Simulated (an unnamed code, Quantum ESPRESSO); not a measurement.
# Eigensolvers and mixing on 10 metal slabs

Which solver and mixing reach self-consistency fastest, and is one choice best everywhere?

**Method.** Quantum ESPRESSO 7.5, PBE; structures as built, not relaxed; open boundaries by ESM (bc1). The level is the vacuum level over the Fermi level, or over the highest filled level of the mesh where there is a gap. The pseudopotential set stands with each system; sheets are single layers. Threshold 1e-7 Ry, at most 80 iterations. Times are set against the first row on the same system and host. The systems: Al(111), 5 layers [SSSP]; Ca(111), 5 layers [GBRV]; Ir(111), 5 layers [SG15]; K(110), 5 layers [GBRV]; Na(100), 5 layers [PseudoDojo]; Os(0001), 4 layers [PseudoDojo]; Pd(111), 5 layers [SSSP]; Ru(0001), 4 layers [GBRV]; Ta(110), 5 layers [SG15]; Ti(0001), 4 layers [GBRV].

What came out:

| diagonalization, mixing | converged on | median iterations | median time over the first row's | range | fastest on |
| --- | --- | --- | --- | --- | --- |
| david, local-TF mixing, beta 0.4, history 8 | 10 of 10 | 24 | 1.00 | 1.00 | 0 |
| david, plain mixing, beta 0.4, history 8 | 10 of 10 | 26 | 1.08 | 0.67 to 1.54 | 0 |
| david, plain mixing, beta 0.7, history 8 | 10 of 10 | 22 | 1.09 | 0.66 to 1.41 | 1 |
| david, TF mixing, beta 0.4, history 8 | 10 of 10 | 36 | 1.38 | 0.67 to 2.06 | 0 |
| david, local-TF mixing, beta 0.7, history 8 | 10 of 10 | 20 | 0.90 | 0.64 to 1.26 | 2 |
| david, local-TF mixing, beta 0.2, history 8 | 10 of 10 | 32 | 1.24 | 1.03 to 1.75 | 0 |
| david, local-TF mixing, beta 0.4, history 4 | 10 of 10 | 21 | 0.84 | 0.70 to 1.18 | 0 |
| cg, local-TF mixing, beta 0.4, history 8 | 10 of 10 | 16 | 0.77 | 0.66 to 1.13 | 1 |
| paro, local-TF mixing, beta 0.4, history 8 | 10 of 10 | 16 | 1.57 | 1.24 to 3.09 | 0 |
| rmm-davidson, local-TF mixing, beta 0.4, history 8 | 10 of 10 | 20 | 0.76 | 0.58 to 1.10 | 6 |

**Answer.** The lowest median time belongs to rmm-davidson, local-TF mixing, beta 0.4, history 8 (0.76), the fewest iterations to cg, local-TF mixing, beta 0.4, history 8 and to paro, local-TF mixing, beta 0.4, history 8 (16). No choice wins everywhere: 4 different ones are fastest on some system. All choices in the table converged on all systems.

**Limits.** Small cells on four cores; large or magnetic cells can rank the choices otherwise. Times come from shared hosts, so differences under some 20 % mean little. Magnetic sheets, graphene and its kin, series that mix a Fermi level with a valence top, and 2H sheets in mesh series are left out of these tables, since their level hangs on where the mesh or the smearing puts the zero.

Wall times in the study that this comes from, which may hold more runs than are used here (Quantum ESPRESSO's pw.x, SCF, PBE), on shared hosts:

| formula | atoms | k-mesh | cutoff | hardware | runs | wall time |
| --- | --- | --- | --- | --- | --- | --- |
| Al | 5 | 12×12×1 | 45 Ry | 4 MPI ranks of Arm Neoverse V2 | 10 | 31 to 61 s each |
| Ca | 5 | 6×6×1 | 40 Ry | 4 MPI ranks of Intel Xeon 6975P-C (Granite Rapids) | 10 | 29 to 59 s each |
| Ir | 5 | 12×12×1 | 60 Ry | 4 MPI ranks of Arm Neoverse V2 | 10 | 1.7 to 5 min each |
| K | 5 | 6×6×1 | 40 Ry | 4 MPI ranks of Arm Neoverse V2 | 10 | 2.4 to 5.8 min each |
| Na | 5 | 6×6×1 | 76 Ry | 4 MPI ranks of Arm Neoverse N1 | 10 | 2.4 to 8.3 min each |
| Os | 4 | 12×12×1 | 66 Ry | 4 MPI ranks of Intel Xeon Platinum 8375C at 2.90GHz (Ice Lake) | 10 | 69 s to 4 min each |
| Pd | 5 | 12×12×1 | 45 Ry | 4 MPI ranks of Arm Neoverse V1 | 10 | 69 s to 4.6 min each |
| Ru | 4 | 12×12×1 | 40 Ry | 4 MPI ranks of Arm Neoverse V1 | 10 | 44 to 93 s each |
| Ta | 5 | 10×10×1 | 60 Ry | 4 MPI ranks of Arm Neoverse V1 | 10 | 7.3 to 17 min each |
| Ti | 4 | 12×12×1 | 40 Ry | 4 MPI ranks of Intel Xeon 6975P-C (Granite Rapids) | 10 | 25 to 48 s each |
